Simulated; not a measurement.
# CF/CF/CF (chair multilayer): band gap by G0W0 on PBEsol, part 2 of 2

Aim: the quasiparticle gap of CF/CF/CF (chair multilayer), starting from PBEsol.

PBEsol, then G0W0 on it, plane waves, PAW. Known limits of the many-body steps: finite bands, screening cutoff and k mesh; no spin-orbit coupling in G0W0; screening cutoff under 40 eV in some runs.

So far. Step 3 (Bands along the symmetry lines): Over mesh and path the gap is 2.904 eV, direct, at k = Γ. The program's warnings for this run: xc potential rough in thin density.

## Step 4: G0W0 on the 6×6×1 mesh

G0W0 replaces the xc potential by a self-energy built once from the orbitals of the start. Levels are corrected in the window of bands that the input names, at points of the mesh.

This step: G0W0 on PBEsol, plane waves, PAW; PAW set soft_1.

File input.yaml:

```yaml
crystal:
  lattice:
    - [2.5773547289, 0.0, 0.0]
    - [-1.2886773645, 2.2320546698, 0.0]
    - [0.0, 0.0, 53.1]
  atoms:
    - { symbol: C, position: [0.3333333333, 0.6666666667, 0.3942698938] }
    - { symbol: C, position: [0.6666666667, 0.3333333333, 0.3849806353] }
    - { symbol: F, position: [0.3333333333, 0.6666666667, 0.4199420461] }
    - { symbol: F, position: [0.6666666667, 0.3333333333, 0.3593025985] }
    - { symbol: C, position: [0.3333333333, 0.6666666667, 0.5046429822] }
    - { symbol: C, position: [0.6666666667, 0.3333333333, 0.4953570178] }
    - { symbol: F, position: [0.3333333333, 0.6666666667, 0.5303149179] }
    - { symbol: F, position: [0.6666666667, 0.3333333333, 0.4696850821] }
    - { symbol: C, position: [0.3333333333, 0.6666666667, 0.6150193647] }
    - { symbol: C, position: [0.6666666667, 0.3333333333, 0.6057301062] }
    - { symbol: F, position: [0.3333333333, 0.6666666667, 0.6406974015] }
    - { symbol: F, position: [0.6666666667, 0.3333333333, 0.5800579539] }
  periodic: [true, true, false]
kpoints:
  mp_grid: { grid: [6, 6, 1] }
hamiltonian:
  xc: pbesol
  pseudopotentials: { kind: paw, paw: { folder: soft_1 }, xc_functional: pbe }
scf:
  occupations: { method: fixed }
  convergence: { dr2_threshold: 1.0e-10 }
gw:
  n_empty_bands: 245
  ecut_chi: 50.0
  qp_bands: [v4, c4]
  qp_kpoints: band_edges
  screening: { model: contour_deformation }
```

On the command line:

```
> dft run input.yaml --threads 8 --pin off --max-ram 17510MiB --backend cpu --events-out ev --progress --plain --runs-dir out
```

Numbers of over 12 decimals in the logs are rounded to 6 here.

What it wrote:

```text
[...]
Crystal: 12 atoms, lattice volume = 305.474 Å³
Basis set: ecut = 420 eV, 6099 PW (Γ)
Bands: 45, of which v1, the nominal top of the filled ones, is band 33 counted from 1 (32 counted from 0)
Symmetry: 12 space group operations
[...]
k-points: 7 of 36
[...]
SCF iter   1: F=—  HF=-6279.004869 eV  |F-HF|=—  |Δ(HF+E_count)|=         —  Δρ=7.17e-2  dr2=6.80e0  ethr=3.10e-3  ⟨swp⟩=6.6  Hψ=1670  notcnv=0  defer=62
[...]
SCF iter  12: F=-6276.811701 eV  HF=-6276.811701 eV  |F-HF|=2.62e-10  |Δ(HF+E_count)|=  1.24e-10  Δρ=1.11e-7  dr2=1.88e-11  ethr=1.00e-12  ⟨swp⟩=20.7  Hψ=2028  notcnv=0
SCF 1 converged in 12 iterations: F = -6276.811701 eV  dr2 = 1.88e-11
[...]
G₀W₀ screening: q 1/7
[... further progress lines ...]
SCF converged after 12 iterations
Free energy (F): -6276.811701 eV
[...]
Internal energy: -6276.811701 eV  (E = F + TS)
E sigma→0 (E₀):  -6276.811701 eV
Fermi energy:    -7.567612 eV
[...]
--- Band table (eV; the first three rows and the last of 7) ---
  k-point 0: bands = [... 29 lower, -7.5718, -7.5718, -7.5676, -7.5676, -4.6643, -4.4737, -4.2565, -0.1874 (-0.2014°?), ... 8 higher]
  k-point 1: bands = [... 29 lower, -9.0441, -8.1380, -8.1269, -8.1181, -3.5518, -3.3909, -3.2048, 0.0107 (0.0107°), ... 8 higher]
  k-point 2: bands = [... 29 lower, -11.0082, -8.8334, -8.8142, -8.7979, -2.5435, -2.4886, -2.4319, 0.6251, ... 8 higher]
  k-point 6: bands = [... 29 lower, -11.3272, -10.7844, -10.7252, -10.6708, 1.3717, 1.3717, 1.4159, 1.4159, ... 8 higher]
  ° read free of the cell's end (the report's vacuum.weakly_bound_levels)
  °? not known for the slab's own: over its row's bound_up_to_ev there, or no deeper under its free states than its continued_xc_part_ev in size
--- G₀W₀: contour deformation, 6 samples at zero and on the imaginary axis and 2 off it, 36 q-points, 245 empty bands' worth ---
  eigenvalues of the whole cell's RPA ε∞ on this k-mesh (on a slab, of 1 + 4πα/V) = 1.1904, 1.7266, 1.7266; static W/v taken at q = 0 is 0.632710
  bands read: the sum over 278 bands ends inside a degenerate multiplet in 1 slot, whose members it reads at an even weight; the widest, k=0: bands 278 to 279 (counted from 1) at 1/2 each
  gw.qp_kpoints: band_edges: 5 of 7 stored k-points solved, in 1 pass; an edge of the gap read off the rows below is read off those points alone
    valence top: of the k-points left out ik 4 came nearest to being solved in a further pass, in band 32 (counted from 1, as in the quasiparticle table): it holds the edge there only if its correction is more favourable than any solved in that band by at least 1.598 eV; those differ by 1.144 eV
    conduction bottom: of the k-points left out ik 4 came nearest to being solved in a further pass, in band 37 (counted from 1, as in the quasiparticle table): it holds the edge there only if its correction is more favourable than any solved in that band by at least 4.051 eV; those differ by 2.637 eV
  `?` marks the rows in doubt; gw_qp.tsv's column doubts and the gw_qp event give each row's grounds
    ik  band        ε_KS         Σx   Σc(E_QP)       V_xc       Z   E_QP_lin       E_QP  E_QP is
     0    30     -7.5718   -25.5973     3.3799   -21.0323  0.8335    -8.7690    -8.7569  root
     0    31     -7.5718   -25.5973     3.3799   -21.0323  0.8335    -8.7690    -8.7569  root
     0    32     -7.5676   -25.6173     3.4100   -21.0490  0.8334    -8.7373    -8.7259  root
     0    33     -7.5676   -25.6173     3.4100   -21.0490  0.8334    -8.7373    -8.7259  root
     0    34     -4.6643   -11.0502    -3.6203   -16.7136  0.8519    -2.5822    -2.6213  root
     0    35     -4.4737   -11.3165    -3.5996   -17.0617  0.8503    -2.2809    -2.3281  root
     0    36     -4.2565   -11.7466    -3.6827   -17.6290  0.8471    -2.0041    -2.0568  root
     0    37     -0.1874    -0.6892    -0.8914    -1.7439  0.9560    -0.0241    -0.0242  root
     1    30     -9.0441   -27.8252     4.2539   -21.8709  0.8226   -10.7769   -10.7446  root
     1    31     -8.1380   -26.8622     3.8307   -21.6265  0.8290    -9.5616    -9.5429  root
     1    32     -8.1269   -26.9007     3.7952   -21.6595  0.8290    -9.5931    -9.5728  root
     1    33     -8.1181   -26.9367     3.8310   -21.6908  0.8290    -9.5520    -9.5329  root
     1    34     -3.5518   -11.4700    -3.7331   -17.3837  0.8470    -1.3206    -1.3713  root
     1    35     -3.3909   -11.6272    -3.7255   -17.6248  0.8457    -1.0581    -1.1188  root
     1    36     -3.2048   -11.9363    -3.8183   -18.0704  0.8430    -0.8220    -0.8890  root
     1    37      0.0107    -9.4101    -3.9885   -15.6577  0.8446     2.3305     2.2697  root
     2    30    -11.0082   -29.2968     5.1872   -21.8980  0.8077   -13.2964   -13.2198  root
     2    31     -8.8334   -28.4837     4.3913   -22.3610  0.8231   -10.5978   -10.5648  root
     2    32     -8.8142   -28.5396     4.3578   -22.4109  0.8232   -10.6205   -10.5852  root
     2    33     -8.7979   -28.5917     4.3965   -22.4586  0.8232   -10.5676   -10.5345  root
     2    34     -2.5435   -10.3585    -3.9748   -16.5450  0.8442    -0.2766    -0.3318  root
     2    35     -2.4886   -10.3783    -3.9533   -16.5882  0.8439    -0.1716    -0.2321  root
     2    36     -2.4319   -10.4139    -3.9995   -16.6523  0.8433    -0.1342    -0.1930  root
     2    37      0.6251   -11.3590    -4.4884   -18.2276  0.8328     3.0822     3.0053  root
     3    30    -11.2660   -32.5282     6.0119   -24.0081  0.7986   -13.8892   -13.7741  root ?
     3    31     -9.0862   -28.9747     4.5796   -22.5579  0.8210   -10.9624   -10.9234  root
     3    32     -9.0639   -29.0358     4.5460   -22.6140  0.8211   -10.9812   -10.9397  root
     3    33     -9.0444   -29.0926     4.5849   -22.6676  0.8211   -10.9235   -10.8845  root
     3    34     -2.2451    -8.8775    -4.1172   -15.1018  0.8461    -0.0902    -0.1380  root
     3    35     -2.2252    -8.8846    -4.0853   -15.1140  0.8461    -0.0297    -0.0811  root
     3    36     -2.2072    -8.8978    -4.1171   -15.1326  0.8459    -0.0405    -0.0895  root
     3    37      1.1963   -10.9725    -4.6950   -18.1729  0.8304     3.7987     3.7017  root
     6    30    -11.3272   -30.6561     5.4845   -22.8505  0.8041   -13.7345   -13.6484  root
     6    31    -10.7844   -29.4548     5.2264   -21.9580  0.8082   -13.1353   -13.0547  root
     6    32    -10.7252   -29.6072     5.1985   -22.1064  0.8084   -13.1114   -13.0275  root
     6    33    -10.6708   -29.7513     5.2411   -22.2490  0.8086   -13.0101   -12.9319  root
     6    34      1.3717   -11.7961    -5.1285   -19.6962  0.8184     4.3178     4.1432  root ?
     6    35      1.3717   -11.7961    -5.1285   -19.6962  0.8184     4.3178     4.1432  root ?
     6    36      1.4159   -11.9089    -5.1246   -19.8340  0.8174     4.4158     4.2163  root ?
     6    37      1.4159   -11.9089    -5.1246   -19.8340  0.8174     4.4158     4.2163  root ?
```

The job ended after 44 s (8 threads of Arm Neoverse V1, shared host; peak memory 2.3 GiB).

This step gave:

```yaml
bands_summed: 278
plane_waves_in_the_screening_matrix: 295
q_points_in_the_mesh: 36
g0w0_gap_over_the_corrected_points: 6.105 eV
k_of_the_valence_top: 0, 0, 0
k_of_the_conduction_bottom: 0, 0, 0
starting_gap_on_the_mesh: 2.903 eV
z_at_the_valence_top: 0.8334
z_at_the_conduction_bottom: 0.8519
least_direct_g0w0_gap_over_the_corrected_points: 6.105 eV
```

Over 5 of 7 irreducible mesh points the G0W0 gap is 6.105 eV, direct, at k = Γ. The PBEsol gap of this run on the mesh is 2.903 eV. The two states that bound the G0W0 gap lie that far apart at the start, so the correction of the gap is 6.105 − 2.903 = +3.202 eV. The start of this run differs from the step before in mesh (9×9×1 and 6×6×1). The program marks 5 of the 40 corrected levels as in doubt (energies apart), neither edge state among them.

Labels follow the order of the start: v1 is the top filled band, c1 the lowest empty one; levels that stay degenerate share a row, the window can cut a multiplet, doubted levels are not marked in this list, bands outside the window were not corrected, and the list may be a part of the corrected levels. Levels before and after the correction, in eV, zero at the valence-band top of each column:

```tsv
	conduction bottom	valence top
Kohn-Sham	2.90	0.00
G0W0	6.10	0.00
```

```tsv
	level	occupation	energy (eV)
Kohn-Sham	Γ v4-v3	2	-0.004
Kohn-Sham	Γ v2-v1	2	0.000
Kohn-Sham	Γ c1	0	2.903
Kohn-Sham	Γ c2	0	3.094
Kohn-Sham	Γ c3	0	3.311
Kohn-Sham	Γ c4	0	7.380
G0W0	Γ v4-v3	2	-0.031
G0W0	Γ v2-v1	2	0.000
G0W0	Γ c1	0	6.105
G0W0	Γ c2	0	6.398
G0W0	Γ c3	0	6.669
G0W0	Γ c4	0	8.702
```

The parts of the quasiparticle energy for the two states that bound the G0W0 gap, in eV on the run's own scale (QP = start + Σx + Σc − Vxc, with Σc at the quasiparticle energy):

```tsv
edge	k	band	start	Σx	Σc	Vxc	Z	QP
valence top	Γ	32	−7.568	−25.617	3.410	−21.049	0.833	−8.726
conduction bottom	Γ	34	−4.664	−11.050	−3.620	−16.714	0.852	−2.621
```

## Step 5: Side by side

Each gap is the least one over the points named; times are wall times on shared hosts, not benchmarks. A G0W0 time includes the run's own self-consistent start. Rows marked * are further runs, not shown as steps, whose inputs differ from the G0W0 step on the same start in the columns given; solver thresholds can differ too.

```tsv
level	mesh	files, cutoff	bands summed, screening	points	gap (eV)	valence top	conduction bottom	least direct gap (eV)	time
PBEsol	9×9×1	soft_1 PAW, 420 eV	-	mesh and path	2.904	Γ	Γ	2.904	4.4 s
G0W0@PBEsol*	6×6×1	soft_1 PAW, 420 eV	135, 28 eV	5 of 7 irreducible mesh points	6.481	Γ	Γ	6.481	21 s
G0W0@PBEsol	6×6×1	soft_1 PAW, 420 eV	278, 50 eV	5 of 7 irreducible mesh points	6.105	Γ	Γ	6.105	44 s
```

## Step 6: Summary of results

```yaml
pbesol_gap_over_mesh_and_path: 2.904 eV, direct, at k = Γ
g0w0_pbesol_gap_over_5_of_7_irreducible_mesh_points: 6.105 eV, direct, at k = Γ
gw_settings: 6×6×1 mesh, 245 empty bands, screening to 50 eV, PAW set soft_1 files
known_limits: finite bands, screening cutoff and k mesh; no spin-orbit coupling in G0W0; screening cutoff under 40 eV in some runs
```

Over 5 of 7 irreducible mesh points the G0W0 gap is 6.105 eV, direct, at k = Γ. The PBEsol gap of this run on the mesh is 2.903 eV. The two states that bound the G0W0 gap lie that far apart at the start, so the correction of the gap is 6.105 − 2.903 = +3.202 eV. The valence state moves by −8.726 − (−7.568) = −1.158 eV and the conduction state by −2.621 − (−4.664) = +2.043 eV, on the run's own scale; with 135 bands the edge states move by −1.302 and +2.276 eV, so the split between the edges depends on the bands and cutoff. Both edges that PBEsol shows over mesh and path lie at k points where levels were corrected. Levels at other points were not corrected, so a lower G0W0 gap elsewhere in the zone is not ruled out. From 135 bands and 28 eV to 278 bands and 50 eV the gap moves by 6.105 − 6.481 = −0.376 eV; bands and screening cutoff rise together, so their parts are not told apart. Two runs can't test a law of convergence, so the limit is not known. For the G0W0 step: the program marks 5 of the 40 corrected levels as in doubt (energies apart), neither edge state among them. The G0W0 runs are scalar-relativistic. No pair of G0W0 runs that differ in the mesh alone is shown (6×6×1 is a supercell whose nearest images lie 15 Å apart), so the error from the mesh is not known here. G0W0 is shown with one set of atomic data (soft_1 PAW), so the error from the files is not known here. A screening cutoff under 40 eV is crude: G0W0@PBEsol with 135 bands at 28 eV.

[Paths, hosts, dates, memory and timing lines, banners, echoed tables and standing remarks are left out of the program output.]

[Logs are printed without paths, hosts, clocks, repeated set-up lines and the standing remarks that a program may print on its own settings, such as how far it seeks lower states.]

[Runs of the session that timed out or met a known fault of the program may be left out.]

[Cells called generated may have been cut or substituted from an entry of the Crystallography Open Database or the Materials Project.]

[Hosts, paths, dates, database ids (printed as entryN), source tags and the programs' standing remarks are cut or masked in the printed files.]
